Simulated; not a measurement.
# Amorphous As2Se3: valence band and core levels, part 3 of 7

Aim: make a small model of amorphous As2Se3 and see how disorder spreads its core levels and valence spectrum.

DFT, PBE, plane-wave PAW, scalar-relativistic; PAW set soft_1.

So far. Step 3 (Dynamics at 1600 K): Beyond half the shortest lattice vector, 5.0 Å, g(r) counts periodic images.

## 4. Dynamics at 880 K

A short run with the thermostat set to 880 K, starting from rest and too brief to equilibrate, lets it settle further; the cutoff and mesh are cut down, since only a plausible structure is wanted.

Input file input.yaml:

```yaml
crystal:
  lattice:
    - [9.9238207262, 0.0, 0.0]
    - [0.0, 9.9238207262, 0.0]
    - [0.0, 0.0, 9.9238207262]
  atoms:
    - { symbol: As, position: [0.4110608212, 1.109169583, 0.7023373586] }
    - { symbol: As, position: [0.3086514335, 0.3531856486, 0.8730166394] }
    - { symbol: As, position: [-0.2190557616, 0.8646634993, 0.727222367] }
    - { symbol: As, position: [0.6276687319, 0.3860483414, 0.2895261451] }
    - { symbol: As, position: [0.2627348078, 0.5236347257, 0.5644980189] }
    - { symbol: As, position: [0.4361468908, 0.976223911, 0.2298673896] }
    - { symbol: As, position: [0.0427719135, 0.6688186403, 0.1290791902] }
    - { symbol: As, position: [0.8486976325, 0.6778382117, 0.5714899465] }
    - { symbol: As, position: [0.6181806877, 0.3695627456, -0.0036747737] }
    - { symbol: As, position: [0.1730903595, 0.0106295952, 0.8710462358] }
    - { symbol: As, position: [0.6264587911, 0.2619988976, 0.6716868067] }
    - { symbol: As, position: [0.3810014727, 0.6280041584, 0.7812479863] }
    - { symbol: As, position: [0.3059618234, 0.389642983, 0.275498894] }
    - { symbol: As, position: [0.8031591758, 0.7005521785, 0.2018925876] }
    - { symbol: Se, position: [0.7226320154, 0.6575725588, 0.9742526317] }
    - { symbol: Se, position: [-0.0380865636, 0.9829433407, 0.4782771243] }
    - { symbol: Se, position: [0.5883334218, 0.4962873759, 0.6197476968] }
    - { symbol: Se, position: [-0.1478443257, 0.4425208498, -0.0204875962] }
    - { symbol: Se, position: [0.3139210629, 0.5643403447, 0.9996815288] }
    - { symbol: Se, position: [0.5516202922, 0.6730349221, 0.2982352556] }
    - { symbol: Se, position: [0.4737608538, 1.0944640619, 0.4540723319] }
    - { symbol: Se, position: [0.3539539384, 0.8745519832, -0.004236405] }
    - { symbol: Se, position: [0.5363237246, 0.8877877196, 0.7662570302] }
    - { symbol: Se, position: [0.096509364, 0.411378383, 0.7735241428] }
    - { symbol: Se, position: [0.1214354911, 0.0381944961, 0.3279343799] }
    - { symbol: Se, position: [0.3067788409, 0.2673911963, 0.5184768292] }
    - { symbol: Se, position: [0.0769820206, 0.7465227963, 0.5815757924] }
    - { symbol: Se, position: [0.727241564, 0.8757890763, 0.4342761452] }
    - { symbol: Se, position: [0.6443549574, 0.0999639937, 0.0244526306] }
    - { symbol: Se, position: [-0.0113632076, -0.0941145508, 0.9547442172] }
    - { symbol: Se, position: [0.8321968585, 0.2204540916, 0.8588663082] }
    - { symbol: Se, position: [1.0626647473, 0.2787864412, 0.326808249] }
    - { symbol: Se, position: [0.2065859392, 0.6856583193, 0.3421591096] }
    - { symbol: Se, position: [0.8479816572, 0.4651915326, 0.3340264148] }
    - { symbol: Se, position: [0.3096234977, 0.173124708, 0.1479035498] }
kpoints:
  mp_grid: { grid: [1, 1, 1] }
scf:
  occupations: { method: fermi_dirac, width: 0.1 }
  n_extra_bands: 23
hamiltonian:
  xc: pbe
  pseudopotentials: { kind: paw, paw: { folder: soft_1 } }
output:
  forces: true
basis:
  ecutwfc: 320
md:
  timestep: 2.5
  n_steps: 396
  ensemble: nvt_langevin
  temperature: 880
  seed: 1
```

Run with:

```bash
> dft run input.yaml --threads 8 --pin off --max-ram 23552MiB --backend cpu --events-out ev --progress --plain --runs-dir out
```

Numbers of over 12 decimals in the logs are rounded to 6 here.

Log:

```text
[...]
Crystal: 35 atoms, lattice volume = 977.320 Å³
Basis set: ecut = 320 eV, 12797 PW (Γ), exchange–correlation on 120×120×120 points (8 copies of the dense FFT grid, shifted against one another)
Bands: 296, of which v1, the nominal top of the filled ones, is band 273 counted from 1 (272 counted from 0)
Symmetry: 1 space group operations
k-points: 1
[...]
SCF iter   1: F=—  HF=-182833.378592 eV  |F-HF|=—  |Δ(HF+E_count)|=         —  Δρ=3.58e-2  dr2=6.37e1  ethr=3.10e-3  ⟨swp⟩=5.0  Hψ=1044  notcnv=0
[...]
SCF iter  12: F=-182824.926116 eV  HF=-182824.926116 eV  |F-HF|=9.46e-9  |Δ(HF+E_count)|=   5.27e-9  Δρ=8.09e-7  dr2=1.41e-8  ethr=6.41e-12  ⟨swp⟩=4.0  Hψ=1117  notcnv=0
SCF 1 converged in 12 iterations: F = -182824.926116 eV  dr2 = 1.41e-8
[...]
md step     0: t =     0.00 fs  T =     0.0 K  F+E_penalty+E_count = -182824.92611593 eV  E_kin = 0.000000 eV  (12 SCF iters)
[...]
SCF iter   6: F=-182824.939933 eV  HF=-182824.939933 eV  |F-HF|=2.06e-8  |Δ(HF+E_count)|=   2.14e-8  Δρ=9.68e-7  dr2=2.59e-8  ethr=6.41e-12  ⟨swp⟩=4.0  Hψ=1118  notcnv=0
SCF 2 converged in 6 iterations: F = -182824.939933 eV  dr2 = 2.59e-8
md step     1: t =     2.50 fs  T =    45.9 K  F+E_penalty+E_count = -182824.93993332 eV  E_kin = 0.207470 eV  (6 SCF iters)
[...]
SCF iter   7: F=-182824.980820 eV  HF=-182824.980820 eV  |F-HF|=1.38e-8  |Δ(HF+E_count)|=   1.24e-8  Δρ=8.15e-7  dr2=1.72e-8  ethr=6.41e-12  ⟨swp⟩=4.0  Hψ=1104  notcnv=0
SCF 3 converged in 7 iterations: F = -182824.980820 eV  dr2 = 1.72e-8
md step     2: t =     5.00 fs  T =   103.3 K  F+E_penalty+E_count = -182824.98081991 eV  E_kin = 0.467544 eV  (7 SCF iters)
[... from here on, the SCF cycles and remarks between the steps are left out ...]
md step     3: t =     7.50 fs  T =   155.7 K  F+E_penalty+E_count = -182825.04065548 eV  E_kin = 0.704599 eV  (7 SCF iters)
md step     4: t =    10.00 fs  T =   206.0 K  F+E_penalty+E_count = -182825.11958421 eV  E_kin = 0.932123 eV  (8 SCF iters)
md step     5: t =    12.50 fs  T =   233.6 K  F+E_penalty+E_count = -182825.22491854 eV  E_kin = 1.056669 eV  (6 SCF iters)
md step     6: t =    15.00 fs  T =   302.0 K  F+E_penalty+E_count = -182825.34506804 eV  E_kin = 1.366370 eV  (6 SCF iters)
md step     7: t =    17.50 fs  T =   356.7 K  F+E_penalty+E_count = -182825.47393696 eV  E_kin = 1.613916 eV  (6 SCF iters)
md step     8: t =    20.00 fs  T =   368.8 K  F+E_penalty+E_count = -182825.60753032 eV  E_kin = 1.668414 eV  (6 SCF iters)
md step     9: t =    22.50 fs  T =   395.3 K  F+E_penalty+E_count = -182825.73918211 eV  E_kin = 1.788514 eV  (6 SCF iters)
md step    10: t =    25.00 fs  T =   404.1 K  F+E_penalty+E_count = -182825.88042115 eV  E_kin = 1.828278 eV  (8 SCF iters)
md step    11: t =    27.50 fs  T =   466.3 K  F+E_penalty+E_count = -182826.04084232 eV  E_kin = 2.109786 eV  (7 SCF iters)
md step    12: t =    30.00 fs  T =   532.2 K  F+E_penalty+E_count = -182826.21695401 eV  E_kin = 2.407608 eV  (7 SCF iters)
md step    13: t =    32.50 fs  T =   544.6 K  F+E_penalty+E_count = -182826.39534136 eV  E_kin = 2.463737 eV  (7 SCF iters)
md step    14: t =    35.00 fs  T =   570.4 K  F+E_penalty+E_count = -182826.57262768 eV  E_kin = 2.580747 eV  (6 SCF iters)
md step    15: t =    37.50 fs  T =   598.4 K  F+E_penalty+E_count = -182826.75771797 eV  E_kin = 2.707318 eV  (6 SCF iters)
md step    16: t =    40.00 fs  T =   643.4 K  F+E_penalty+E_count = -182826.94734634 eV  E_kin = 2.910907 eV  (6 SCF iters)
md step    17: t =    42.50 fs  T =   684.7 K  F+E_penalty+E_count = -182827.13391236 eV  E_kin = 3.097510 eV  (6 SCF iters)
md step    18: t =    45.00 fs  T =   734.7 K  F+E_penalty+E_count = -182827.31538321 eV  E_kin = 3.324000 eV  (6 SCF iters)
md step    19: t =    47.50 fs  T =   859.3 K  F+E_penalty+E_count = -182827.49487547 eV  E_kin = 3.887589 eV  (6 SCF iters)
md step    20: t =    50.00 fs  T =   879.3 K  F+E_penalty+E_count = -182827.67268531 eV  E_kin = 3.978119 eV  (8 SCF iters)
md step    21: t =    52.50 fs  T =   905.0 K  F+E_penalty+E_count = -182827.84485225 eV  E_kin = 4.094166 eV  (6 SCF iters)
md step    22: t =    55.00 fs  T =   889.9 K  F+E_penalty+E_count = -182828.00126054 eV  E_kin = 4.026119 eV  (6 SCF iters)
md step    23: t =    57.50 fs  T =   943.1 K  F+E_penalty+E_count = -182828.13365277 eV  E_kin = 4.266589 eV  (6 SCF iters)
md step    24: t =    60.00 fs  T =   919.2 K  F+E_penalty+E_count = -182828.24632716 eV  E_kin = 4.158437 eV  (6 SCF iters)
md step    25: t =    62.50 fs  T =   924.6 K  F+E_penalty+E_count = -182828.35050810 eV  E_kin = 4.182786 eV  (6 SCF iters)
md step    26: t =    65.00 fs  T =   954.6 K  F+E_penalty+E_count = -182828.45258660 eV  E_kin = 4.318541 eV  (5 SCF iters)
md step    27: t =    67.50 fs  T =   949.1 K  F+E_penalty+E_count = -182828.54516880 eV  E_kin = 4.293664 eV  (6 SCF iters)
md step    28: t =    70.00 fs  T =   927.1 K  F+E_penalty+E_count = -182828.61383801 eV  E_kin = 4.194163 eV  (6 SCF iters)
md step    29: t =    72.50 fs  T =   938.2 K  F+E_penalty+E_count = -182828.66417870 eV  E_kin = 4.244398 eV  (6 SCF iters)
md step    30: t =    75.00 fs  T =  1047.1 K  F+E_penalty+E_count = -182828.71375309 eV  E_kin = 4.737254 eV  (8 SCF iters)
md step    31: t =    77.50 fs  T =  1010.0 K  F+E_penalty+E_count = -182828.75828370 eV  E_kin = 4.569190 eV  (6 SCF iters)
md step    32: t =    80.00 fs  T =  1040.9 K  F+E_penalty+E_count = -182828.79603186 eV  E_kin = 4.709221 eV  (6 SCF iters)
md step    33: t =    82.50 fs  T =  1055.0 K  F+E_penalty+E_count = -182828.83057017 eV  E_kin = 4.772885 eV  (6 SCF iters)
md step    34: t =    85.00 fs  T =  1008.7 K  F+E_penalty+E_count = -182828.86085137 eV  E_kin = 4.563367 eV  (6 SCF iters)
md step    35: t =    87.50 fs  T =  1006.1 K  F+E_penalty+E_count = -182828.87575434 eV  E_kin = 4.551485 eV  (6 SCF iters)
md step    36: t =    90.00 fs  T =  1022.4 K  F+E_penalty+E_count = -182828.87464824 eV  E_kin = 4.625321 eV  (5 SCF iters)
md step    37: t =    92.50 fs  T =  1057.1 K  F+E_penalty+E_count = -182828.86584641 eV  E_kin = 4.782305 eV  (6 SCF iters)
md step    38: t =    95.00 fs  T =   996.3 K  F+E_penalty+E_count = -182828.85872595 eV  E_kin = 4.507586 eV  (6 SCF iters)
md step    39: t =    97.50 fs  T =   902.2 K  F+E_penalty+E_count = -182828.84034106 eV  E_kin = 4.081765 eV  (6 SCF iters)
[...]
md step    75: t =   187.50 fs  T =   853.6 K  F+E_penalty+E_count = -182828.30800877 eV  E_kin = 3.861811 eV  (6 SCF iters)
md step    76: t =   190.00 fs  T =   836.4 K  F+E_penalty+E_count = -182828.32421597 eV  E_kin = 3.783815 eV  (6 SCF iters)
md step    77: t =   192.50 fs  T =   743.1 K  F+E_penalty+E_count = -182828.35529720 eV  E_kin = 3.361786 eV  (6 SCF iters)
md step    78: t =   195.00 fs  T =   694.9 K  F+E_penalty+E_count = -182828.40379588 eV  E_kin = 3.143857 eV  (6 SCF iters)
md step    79: t =   197.50 fs  T =   712.6 K  F+E_penalty+E_count = -182828.46788022 eV  E_kin = 3.223668 eV  (6 SCF iters)
md step    80: t =   200.00 fs  T =   774.8 K  F+E_penalty+E_count = -182828.54189828 eV  E_kin = 3.505465 eV  (8 SCF iters)
md step    81: t =   202.50 fs  T =   822.3 K  F+E_penalty+E_count = -182828.60921633 eV  E_kin = 3.720282 eV  (6 SCF iters)
md step    82: t =   205.00 fs  T =   809.6 K  F+E_penalty+E_count = -182828.66681384 eV  E_kin = 3.662607 eV  (6 SCF iters)
md step    83: t =   207.50 fs  T =   793.3 K  F+E_penalty+E_count = -182828.72762312 eV  E_kin = 3.588915 eV  (6 SCF iters)
md step    84: t =   210.00 fs  T =   782.6 K  F+E_penalty+E_count = -182828.80121314 eV  E_kin = 3.540767 eV  (6 SCF iters)
md step    85: t =   212.50 fs  T =   806.0 K  F+E_penalty+E_count = -182828.89116233 eV  E_kin = 3.646417 eV  (6 SCF iters)
SCF iter   1: F=—  HF=-182828.995154 eV  |F-HF|=—  |Δ(HF+E_count)|=         —  Δρ=1.46e-4  dr2=2.75e-4  ethr=4.18e-7  ⟨swp⟩=4.0  Hψ=1008  notcnv=0
[...]
SCF iter   6: F=-182828.995110 eV  HF=-182828.995110 eV  |F-HF|=5.18e-9  |Δ(HF+E_count)|=   4.37e-9  Δρ=9.53e-7  dr2=1.14e-8  ethr=6.41e-12  ⟨swp⟩=5.0  Hψ=1120  notcnv=0
SCF 87 converged in 6 iterations: F = -182828.995110 eV  dr2 = 1.14e-8
md step    86: t =   215.00 fs  T =   832.6 K  F+E_penalty+E_count = -182828.99510989 eV  E_kin = 3.766881 eV  (6 SCF iters)
SCF iter   1:
```

Elapsed: 16 min, on 8 threads of Arm Neoverse V1, shared host; peak memory 1 GiB.

The trajectory, sampled:

```csv
time (fs),T (K),potential (meV/atom)
0.0,0,0.0
65.0,955,-100.8
132.5,867,-111.3
197.5,713,-101.2
265.0,970,-134.9
330.0,856,-141.1
395.0,684,-140.3
462.5,807,-139.7
527.5,832,-141.6
595.0,740,-159.6
660.0,1049,-180.3
725.0,828,-179.2
792.5,757,-157.8
857.5,833,-136.7
925.0,614,-170.9
990.0,820,-172.8
```

Mean square displacement at the end: As 1.2 Å², Se 1.5 Å².

Positions (Å) and forces (eV/Å) at 990.0 fs:

```xyz
35
Lattice="9.924 0.000 0.000 0.000 9.924 0.000 0.000 0.000 9.924" Properties=species:S:1:pos:R:3:forces:R:3 pbc="T T T"
As    5.098   11.008    6.381   -0.262   -0.021   -0.088
As    2.947    4.035    9.044    0.269   -0.104   -1.436
As   -1.689    9.600    7.800    0.578   -1.115    0.566
As    5.489    4.360    3.695   -0.029   -0.286    0.242
As    1.633    5.088    6.003   -0.596   -0.021    0.363
As    4.715    9.753    0.996    0.265    0.255   -0.085
As    0.647    6.758   -0.013    0.784    0.775    1.298
As    8.290    6.895    5.986   -0.318    0.183   -0.031
As    5.726    3.778    0.937   -1.128    0.155    0.073
As    0.855    0.280    8.968   -0.411   -0.181    0.129
As    7.454    2.350    6.081    0.358    0.739   -0.890
As    3.671    5.906    7.209   -1.018    0.440    0.985
As    3.427    2.668    3.007   -1.342   -0.217    1.080
As    7.499    6.715    2.809   -0.031    0.544    0.387
Se    6.969    6.574   10.365    0.060   -0.367   -1.231
Se   -0.094   11.774    5.644   -0.572   -0.331    0.297
Se    5.160    4.483    6.336    1.510   -1.366   -0.267
Se   -1.969    4.308    0.586    0.823    0.572   -0.367
Se    2.881    5.389   10.873   -0.595    0.678    0.509
Se    4.941    6.690    3.566    0.054   -0.190   -0.260
Se    5.392    9.731    4.266   -0.882   -0.378   -0.420
Se    2.520    8.425   -1.269   -0.871    0.044    1.023
Se    5.551    9.044    7.630   -0.077   -0.334    0.421
Se    0.573    4.029    8.056    0.398    0.077   -0.192
Se   -0.579    2.057    3.306    0.482   -0.454    0.133
Se    2.744    1.006    4.841    0.717    0.445   -0.736
Se    0.719    7.344    6.287   -0.207   -0.227   -0.422
Se    7.657    8.930    3.873    0.713    0.578    0.098
Se    6.458    1.556    1.301    0.192   -0.888    0.134
Se   -1.119   -1.058   10.252    1.111    0.917   -1.219
Se    7.558    1.832    8.326   -0.020    1.023    1.136
Se   10.964    3.658    2.833    0.674    0.395   -0.685
Se    0.594    7.379    2.481   -0.562   -0.460   -0.895
Se    8.247    5.033    4.556    0.177   -0.713    0.746
Se    2.847    1.310    1.035   -0.241   -0.168   -0.394
```

From the last frames. The pair distribution g(r) by r; read off at these points:

```csv
r (Å),Se–Se,Se–As,As–As
0.04,0,0,0
0.34,0,0,0
0.64,0,0,0
0.86,0,0,0
1.16,0,0,0
1.46,0,0,0
1.76,0,0,0
1.99,0,0,0
2.29,0.449,2.61,0
2.44,2.08,3.71,0
2.59,0,1.51,0.593
2.89,0,0.159,1.27
3.11,0.971,1.09,0.410
3.41,1.41,1.33,0
3.56,2.36,1.39,1.25
3.71,2.26,1.22,2.50
3.79,3.20,0.830,0.645
4.01,1.20,1.42,0.493
4.24,0.753,0.466,1.92
4.54,0.657,0.771,1.09
4.84,0.804,0.546,0.961
5.14,0.780,1.30,0.752
5.36,0.675,0.613,1.38
5.51,2.09,1.00,0.653
5.66,1.36,0.949,0.536
5.89,1.54,1.34,0.611
5.96,1.12,1.34,0.744
```

Beyond half the shortest lattice vector, 5.0 Å, g(r) counts periodic images.

This step gave:

* free energy: -182830.9740 eV
* energy at zero smearing: -182830.8068 eV
* smearing term TS: 0.3345 eV
* Fermi energy: 6.358 eV
* gap by band count: 0.2621 eV

(Continued in part 4 of 7.)

[Logs are printed without paths, hosts, clocks, repeated set-up lines and the standing remarks that a program may print on its own settings, such as how far it seeks lower states.]

[Hosts, paths, dates, database ids (printed as entryN), source tags and the programs' standing remarks are cut or masked in the printed files.]

[Maps of the electrostatic potential energy from the program leave out the sawtooth potential of an applied field or a dipole correction, so their vacuum need not be flat; work functions include it.]
